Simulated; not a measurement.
# Al2Se3 (alpha (ferroelectric) quintuple layer): band gap by G0W0 on PBE, part 2 of 2

Aim: the quasiparticle gap of Al2Se3 (alpha (ferroelectric) quintuple layer), starting from PBE.

PBE, then G0W0 on it, plane waves, PAW. Known limits of the many-body steps: not at the basis limit; coarse mesh for a sheet; no spin-orbit coupling.

So far. Step 3 (The PBE band structure): The gap is indirect, with the least direct gap 0.12 eV higher.

**4. One-shot GW**

Now the one-shot GW correction: screening in the RPA, then the self-energy of the levels asked for. This step takes PAW set soft_1 files.

This step: G0W0 on PBE, plane waves, PAW; PAW set soft_1.

The input, input.yaml:

```yaml
crystal:
  lattice:
    - [3.7897032775, 0.0, 0.0]
    - [-1.8948516388, 3.2819793111, 0.0]
    - [0.0, 0.0, 35.7]
  atoms:
    - { symbol: Se, position: [0.0, 0.0, 0.587686756] }
    - { symbol: Al, position: [0.3333333333, 0.6666666667, 0.5559933346] }
    - { symbol: Se, position: [0.3333333333, 0.6666666667, 0.490792555] }
    - { symbol: Al, position: [0.6666666667, 0.3333333333, 0.4464901811] }
    - { symbol: Se, position: [0.0, 0.0, 0.412313244] }
  periodic: [true, true, false]
kpoints:
  mp_grid: { grid: [6, 6, 1] }
hamiltonian:
  xc: pbe
  pseudopotentials: { kind: paw, paw: { folder: soft_1 } }
scf:
  occupations: { method: fixed }
  convergence: { dr2_threshold: 1.0e-10 }
gw:
  n_empty_bands: 528
  ecut_chi: 65.0
  qp_bands: [v2, c2]
  qp_kpoints: band_edges
  screening: { model: contour_deformation }
```

The run is started by

```bash
> dft run input.yaml --threads 4 --pin off --max-ram 17510MiB --backend cpu --events-out ev --progress --plain --runs-dir out
```

Numbers of over 12 decimals in the logs are rounded to 6 here.

Log:

```text
[...]
Crystal: 5 atoms, lattice volume = 444.027 Å³
Basis set: ecut = 420 eV, 8687 PW (Γ)
Bands: 33, of which v1, the nominal top of the filled ones, is band 27 counted from 1 (26 counted from 0)
Symmetry: 6 space group operations
[...]
k-points: 7 of 36 (time reversal used)
[...]
SCF iter   1: F=—  HF=-17486.974191 eV  |F-HF|=—  |Δ(HF+E_count)|=         —  Δρ=1.73e-2  dr2=2.75e0  ethr=3.10e-3  ⟨swp⟩=7.1  Hψ=964  notcnv=0  defer=26
[...]
SCF iter  13: F=-17486.375425 eV  HF=-17486.375425 eV  |F-HF|=5.82e-11  |Δ(HF+E_count)|=  3.71e-10  Δρ=3.88e-8  dr2=1.98e-11  ethr=1.00e-12  ⟨swp⟩=19.4  Hψ=1430  notcnv=0
SCF 1 converged in 13 iterations: F = -17486.375425 eV  dr2 = 1.98e-11
[...]
G₀W₀ screening: q 1/7
[... further progress lines ...]
SCF converged after 13 iterations
Free energy (F): -17486.375425 eV
[...]
Internal energy: -17486.375425 eV  (E = F + TS)
E sigma→0 (E₀):  -17486.375425 eV
Fermi energy:    -5.627555 eV
[...]
--- Band table (eV; the first three rows and the last of 7) ---
  k-point 0: bands = [... 23 lower, -6.0449, -6.0449, -5.6886, -5.6886, -3.8824, -2.5871 (-2.5871°), -1.6454 (-1.6455°), -1.2841, ... 2 higher]
  k-point 1: bands = [... 23 lower, -6.7948, -6.6183, -6.3266, -5.6276, -2.9629, -2.1682 (-2.1682°), -1.6864 (-1.6864°), -0.8591 (-0.8638°), ... 2 higher]
  k-point 2: bands = [... 23 lower, -7.6650, -7.2767, -6.3983, -5.8707, -3.5987, -2.9513, -2.2713, -0.8840 (-0.8840°), ... 2 higher]
  k-point 6: bands = [... 23 lower, -8.2791, -8.1308, -7.5078, -5.9436, -3.3623, -2.3643, -0.8650, -0.7361, ... 2 higher]
  ° read free of the cell's end (the report's vacuum.weakly_bound_levels)
--- G₀W₀: contour deformation, 6 samples at zero and on the imaginary axis and 2 off it, 36 q-points, 528 empty bands' worth ---
  eigenvalues of the whole cell's RPA ε∞ on this k-mesh (on a slab, of 1 + 4πα/V) = 1.2166, 2.6028, 2.6028; static W/v taken at q = 0 is 0.550019
  gw.qp_kpoints: band_edges: 6 of 7 stored k-points solved, in 1 pass; an edge of the gap read off the rows below is read off those points alone
    valence top: of the k-points left out ik 4 came nearest to being solved in a further pass, in band 27 (counted from 1, as in the quasiparticle table): it holds the edge there only if its correction is more favourable than any solved in that band by at least 0.532 eV; those differ by 0.075 eV
    conduction bottom: of the k-points left out ik 4 came nearest to being solved in a further pass, in band 28 (counted from 1, as in the quasiparticle table): it holds the edge there only if its correction is more favourable than any solved in that band by at least 1.391 eV; those differ by 0.234 eV
    ik  band        ε_KS         Σx   Σc(E_QP)       V_xc       Z   E_QP_lin       E_QP  E_QP is
     0    26     -5.6886   -17.4366     1.7627   -15.0040  0.7584    -6.3677    -6.3585  root
     0    27     -5.6886   -17.4366     1.7627   -15.0040  0.7584    -6.3677    -6.3585  root
     0    28     -3.8824    -8.7410    -3.2292   -12.7205  0.7876    -3.1226    -3.1321  root
     0    29     -2.5871    -8.3026    -3.4258   -12.4465  0.7850    -1.8596    -1.8690  root
     1    26     -6.3266   -16.5831     1.9794   -13.8571  0.7468    -7.0882    -7.0731  root
     1    27     -5.6276   -17.4410     1.7358   -15.0487  0.7607    -6.2925    -6.2840  root
     1    28     -2.9629    -8.2863    -3.4715   -12.5141  0.7793    -2.1951    -2.2067  root
     1    29     -2.1682    -7.7001    -3.5891   -11.9718  0.7733    -1.4755    -1.4857  root
     2    26     -6.3983   -16.5234     2.0140   -13.7695  0.7398    -7.1546    -7.1382  root
     2    27     -5.8707   -17.2420     1.8033   -14.7575  0.7582    -6.5616    -6.5519  root
     2    28     -3.5987    -6.9240    -3.4156   -10.9435  0.7830    -2.9885    -2.9949  root
     2    29     -2.9513    -7.5743    -3.4443   -11.6680  0.7798    -2.2943    -2.3020  root
     3    26     -6.3915   -16.4167     2.0107   -13.6648  0.7379    -7.1496    -7.1328  root
     3    27     -6.0166   -17.1571     1.8485   -14.6132  0.7566    -6.7224    -6.7120  root
     3    28     -3.9252    -7.0072    -3.2985   -10.8747  0.7844    -3.3509    -3.3563  root
     3    29     -3.4347    -7.5812    -3.3074   -11.5281  0.7835    -2.7883    -2.7952  root
     5    26     -6.8942   -16.6537     2.0070   -13.9186  0.7426    -7.6384    -7.6223  root
     5    27     -6.0726   -16.6389     1.9306   -13.9767  0.7471    -6.8178    -6.8040  root
     5    28     -3.1727    -7.2310    -3.3347   -11.1221  0.7779    -2.6108    -2.6163  root
     5    29     -2.5664    -8.5094    -3.4817   -12.7615  0.7735    -1.7834    -1.7960  root
     6    26     -7.5078   -16.7191     2.1404   -13.8469  0.7339    -8.2567    -8.2395  root
     6    27     -5.9436   -16.8305     1.9481   -14.1531  0.7471    -6.6864    -6.6728  root
     6    28     -3.3623    -6.5218    -3.3734   -10.4175  0.7806    -2.8353    -2.8400  root
     6    29     -2.3643    -8.1669    -3.5898   -12.5262  0.7720    -1.5817    -1.5949  root
```

It took 9.8 min on 4 threads of Arm Neoverse V1, shared host; peak memory 6.3 GiB; 38 min of CPU time.

Numbers from this step:

| Item | Value |
| --- | --- |
| bands summed | 555 |
| plane waves in the screening matrix | 557 |
| q-points in the mesh | 36 |
| G0W0 gap on the mesh | 2.928 eV |
| k of the valence top | 0, 0.1667, 0 |
| k of the conduction bottom | 0, -0.5, 0 |
| starting gap on the mesh | 1.702 eV |
| Z at the valence top | 0.7607 |
| Z at the conduction bottom | 0.7844 |
| least direct G0W0 gap on the computed points | 3.226 eV |

The gap on the mesh goes from 1.70 eV to 2.93 eV, a correction of +1.23 eV. Between the two edge states, bare exchange in place of the xc potential would open the gap by 6.26 eV, and correlation takes back 5.03 eV.

Limits: finite bands, cutoff and mesh; coarse mesh for a sheet; no spin-orbit coupling. v1 is the top filled band, c1 the lowest empty one. Levels before and after the correction, in eV, zero at the valence-band top of each column:

```
           conduction bottom  valence top
Kohn-Sham               1.70         0.00
     G0W0               2.93         0.00
```

```
                    level  occupation  energy (eV)
Kohn-Sham  (0 0.167 0) v2           2       -0.699
Kohn-Sham  (0 0.167 0) v1           2        0.000
Kohn-Sham  (0 0.167 0) c1           0        2.665
Kohn-Sham  (0 0.167 0) c2           0        3.459
Kohn-Sham   (0 -0.5 0) v2           2       -0.764
Kohn-Sham   (0 -0.5 0) v1           2       -0.389
Kohn-Sham   (0 -0.5 0) c1           0        1.702
Kohn-Sham   (0 -0.5 0) c2           0        2.193
     G0W0  (0 0.167 0) v2           2       -0.789
     G0W0  (0 0.167 0) v1           2        0.000
     G0W0  (0 0.167 0) c1           0        4.077
     G0W0  (0 0.167 0) c2           0        4.798
     G0W0   (0 -0.5 0) v2           2       -0.849
     G0W0   (0 -0.5 0) v1           2       -0.428
     G0W0   (0 -0.5 0) c1           0        2.928
     G0W0   (0 -0.5 0) c2           0        3.489
```

How the two edges are built up, in eV (the quasiparticle level is the starting level plus Σx plus Σc less Vxc):

```
 run               edge  start      Σx     Σc     Vxc     Z     QP
G0W0        valence top  -5.63  -17.44   1.74  -15.05  0.76  -6.28
G0W0  conduction bottom  -3.93   -7.01  -3.30  -10.87  0.78  -3.36
```

The mesh misses an edge: the PBE gap is 1.70 eV on it and 1.69 eV over path and its own mesh together. Taking the shift of +1.23 eV as rigid gives 2.92 eV for the zone.

**5. Spin-orbit coupling**

Spin-orbit coupling can split or shift the edges; a non-collinear run measures by how much.

This step: DFT, PBE with spin-orbit coupling, plane waves, PAW; PAW set soft_1.

The input, input.yaml:

```yaml
crystal:
  lattice:
    - [3.7897032775, 0.0, 0.0]
    - [-1.8948516388, 3.2819793111, 0.0]
    - [0.0, 0.0, 35.7]
  atoms:
    - { symbol: Se, position: [0.0, 0.0, 0.587686756] }
    - { symbol: Al, position: [0.3333333333, 0.6666666667, 0.5559933346] }
    - { symbol: Se, position: [0.3333333333, 0.6666666667, 0.490792555] }
    - { symbol: Al, position: [0.6666666667, 0.3333333333, 0.4464901811] }
    - { symbol: Se, position: [0.0, 0.0, 0.412313244] }
  periodic: [true, true, false]
kpoints:
  mp_grid: { grid: [9, 9, 1] }
  band_path:
    path:
      - [0, 0, 0]
      - [0.5, 0, 0]
      - [0.3333333333333, 0.3333333333333, 0]
      - [0, 0, 0]
    npoints: 10
hamiltonian:
  xc: pbe
  pseudopotentials: { kind: paw_fr, paw: { folder: soft_1 } }
scf:
  occupations: { method: fixed }
  n_extra_bands: 10
magnetization:
  noncollinear: true
  spin_orbit: true
output:
  eigenvalues: true
  forces: true
  stress: true
```

Log:

```text
[...]
non-collinear run that drives no moment, with spin-orbit: no starting moment large enough to seed its density (crystal.atoms[].spin), no starting occupations that ask for one, no magnetisation constraint and no magnetic field, so the semilocal B_xc is pinned to zero
Crystal: 5 atoms, lattice volume = 444.027 Å³
Basis set: ecut = 420 eV, 8687 PW (Γ), exchange–correlation on 54×54×480 points (8 copies of the dense FFT grid, shifted against one another)
Bands: 64, of which v1, the nominal top of the filled ones, is band 54 counted from 1 (53 counted from 0)
Symmetry: 6 space group operations + 6 with time reversal
[...]
k-points: 12 of 81 (time reversal used)
Projection manifold: j_resolved (fully-relativistic pseudo-atomic orbitals)
[...]
SCF iter   1: F=—  HF=-17487.469271 eV  |F-HF|=—  |Δ(HF+E_count)|=         —  Δρ=1.73e-2  dr2=2.74e0  dr2_m=0.00e0 (ungated)  ethr=3.10e-3  |M|=0.00e0 ∫|m|=0.00e0 μB  |m|>n=0.0e0 m-floor=0.0e0 τ_xc=0.0e0  β_m=0.30  ⟨swp⟩=8.1  Hψ=3928  notcnv=0  defer=70
[...]
spin=Noncollinear: Resta preconditioning applied to the charge; magnetization (m_x, m_y, m_z) channels mix plain (no charge-response kernel on spin).
SCF iter   2: F=—  HF=-17487.045015 eV  |F-HF|=—  |Δ(HF+E_count)|=   4.24e-1  Δρ=1.14e-2  dr2=8.52e-1  dr2_m=0.00e0 (ungated)  ethr=3.10e-3  |M|=0.00e0 ∫|m|=0.00e0 μB  |m|>n=0.0e0 m-floor=0.0e0 τ_xc=0.0e0  β_m=0.37  ⟨swp⟩=4.5  Hψ=1173  notcnv=0  defer=70
[...]
SCF iter  10: F=-17486.877772 eV  HF=-17486.877772 eV  |F-HF|=1.99e-8  |Δ(HF+E_count)|=   2.57e-8  Δρ=1.98e-6  dr2=2.19e-8  dr2_m=0.00e0 (ungated)  ethr=1.85e-10  |M|=0.00e0 ∫|m|=0.00e0 μB  |m|>n=0.0e0 m-floor=0.0e0 τ_xc=0.0e0  ⟨swp⟩=26.0  Hψ=5957  notcnv=0
SCF 1 converged in 10 iterations: F = -17486.877772 eV  dr2 = 2.19e-8
[...]
SCF converged after 10 iterations
Magnetization: |M| = 0.0000 μB,  M = (+0.0000, +0.0000, +0.0000) μB
Absolute magnetization: 0.0000 μB (∫|m|)
  site 0: m = (+0.0000, +0.0000, +0.0000) μB, |m| = 0.0000 μB  (R = 1.02 Å)
  site 1: m = (+0.0000, +0.0000, +0.0000) μB, |m| = 0.0000 μB  (R = 0.96 Å)
  site 2: m = (+0.0000, +0.0000, +0.0000) μB, |m| = 0.0000 μB  (R = 0.96 Å)
  site 3: m = (+0.0000, +0.0000, +0.0000) μB, |m| = 0.0000 μB  (R = 1.03 Å)
  site 4: m = (+0.0000, +0.0000, +0.0000) μB, |m| = 0.0000 μB  (R = 1.03 Å)
Free energy (F): -17486.877772 eV
[...]
Internal energy: -17486.877772 eV  (E = F + TS)
E sigma→0 (E₀):  -17486.877772 eV
Fermi energy:    -5.565705 eV
[...]
--- Forces (eV/Å), atoms counted from 1 ---
  atom   1  Se     0.00000000    -0.00000000     0.00446484
  atom   2  Al     0.00000000    -0.00000000     0.00428749
  atom   3  Se     0.00000000     0.00000000    -0.00037789
  atom   4  Al     0.00000000     0.00000000     0.00325098
  atom   5  Se    -0.00000000     0.00000000    -0.01160206
  max |Σ_I F_I| component: 2.34e-5 eV/Å
--- 2D stress c σ (N/m, compression-positive) ---
       -0.039842       0.000000       0.000000
       -0.000000      -0.039842      -0.000000
        0.000000       0.000000       0.000000
  P = ½ c Tr σ = -0.0398 N/m
--- Band table (eV; the first three rows and the last of 12) ---
  k-point 0: bands = [... 50 lower, -5.7998, -5.7998, -5.5657, -5.5657, -3.8806, -3.8806, -2.5875 (-2.5875°), -2.5875 (-2.5875°), ... 6 higher]
  k-point 1: bands = [... 50 lower, -6.1448, -6.0660, -5.6026, -5.5916, -3.2601, -3.2257, -2.0989 (-2.0989°), -2.0640 (-2.0640°), ... 6 higher]
  k-point 2: bands = [... 50 lower, -6.4203, -6.3293, -5.6855, -5.6777, -3.0748, -3.0743, -2.3656, -2.3506, ... 6 higher]
  k-point 11: bands = [... 50 lower, -7.5741, -7.4436, -5.9763, -5.9177, -3.3880, -3.3397, -2.4001, -2.3343, ... 6 higher]
  ° read free of the cell's end (the report's vacuum.weakly_bound_levels)
```

Run time: 87 s. Hardware: 4 threads; peak memory 2.4 GiB.

Numbers from this step:

```
filled bands                    : 54
gap                             : 1.639 eV
valence top at                  : Γ
conduction bottom at            : M
least direct gap                : 1.685 eV
cell height                     : 35.7 Å
thickness between outer atoms   : 6.261 Å
ionisation potential (top face) : 4.703 eV
electron affinity (top face)    : 3.064 eV
```

The gap stands −0.05 eV against PBE.

With spin-orbit coupling the PBE gap goes from 1.690 eV to 1.639 eV, a change of −0.051 eV, read at the same corners and edge points and on the mesh. Added to the G0W0 gap, 2.915 eV (2.928 eV on the mesh, less 0.013 eV for edges off it), it gives 2.865 eV.

**6. What came out**

```json
{
 "PBE gap": "1.69 eV, indirect",
 "G0W0 gap on the mesh": "2.93 eV, from k = (0.000, 0.167, 0.000) to k = (0.000, -0.500, 0.000)",
 "G0W0 gap over the zone (rigid shift)": "2.92 eV",
 "with the spin-orbit change": "2.86 eV",
 "GW settings": "6×6×1 mesh, 528 empty bands, screening to 65 eV, PAW set soft_1 files",
 "known limits": "not at the basis limit; coarse mesh for a sheet"
}
```

In words: The correction moves the gap on the mesh from 1.70 eV to 2.93 eV (+1.23 eV): the valence edge shifts by −0.66 eV and the conduction edge by +0.57 eV on the run's own scale; in a sheet such absolute shifts are far from their band limit. Z is 0.76 and 0.78 at the edges, as usual for well-defined quasiparticles. The GW step took 9.8 min, about 68 times the 8.6 s of the PBE step. Bands and cutoff are finite, so the gap is not at the basis limit. The miss can reach some tenths of an eV and take either sign; the mesh is an error of its own. The mesh in the plane is coarse for a sheet; gap and any exciton binding can still move on denser ones.

[Paths, hosts, dates, memory and timing lines, banners, echoed tables and standing remarks are left out of the program output.]

[Logs are printed without paths, hosts, clocks, repeated set-up lines and the standing remarks that a program may print on its own settings, such as how far it seeks lower states.]

[Runs of the session that timed out or met a known fault of the program may be left out.]

[Cells called generated may have been cut or substituted from an entry of the Crystallography Open Database or the Materials Project.]

[Hosts, paths, dates, database ids (printed as entryN), source tags and the programs' standing remarks are cut or masked in the printed files.]
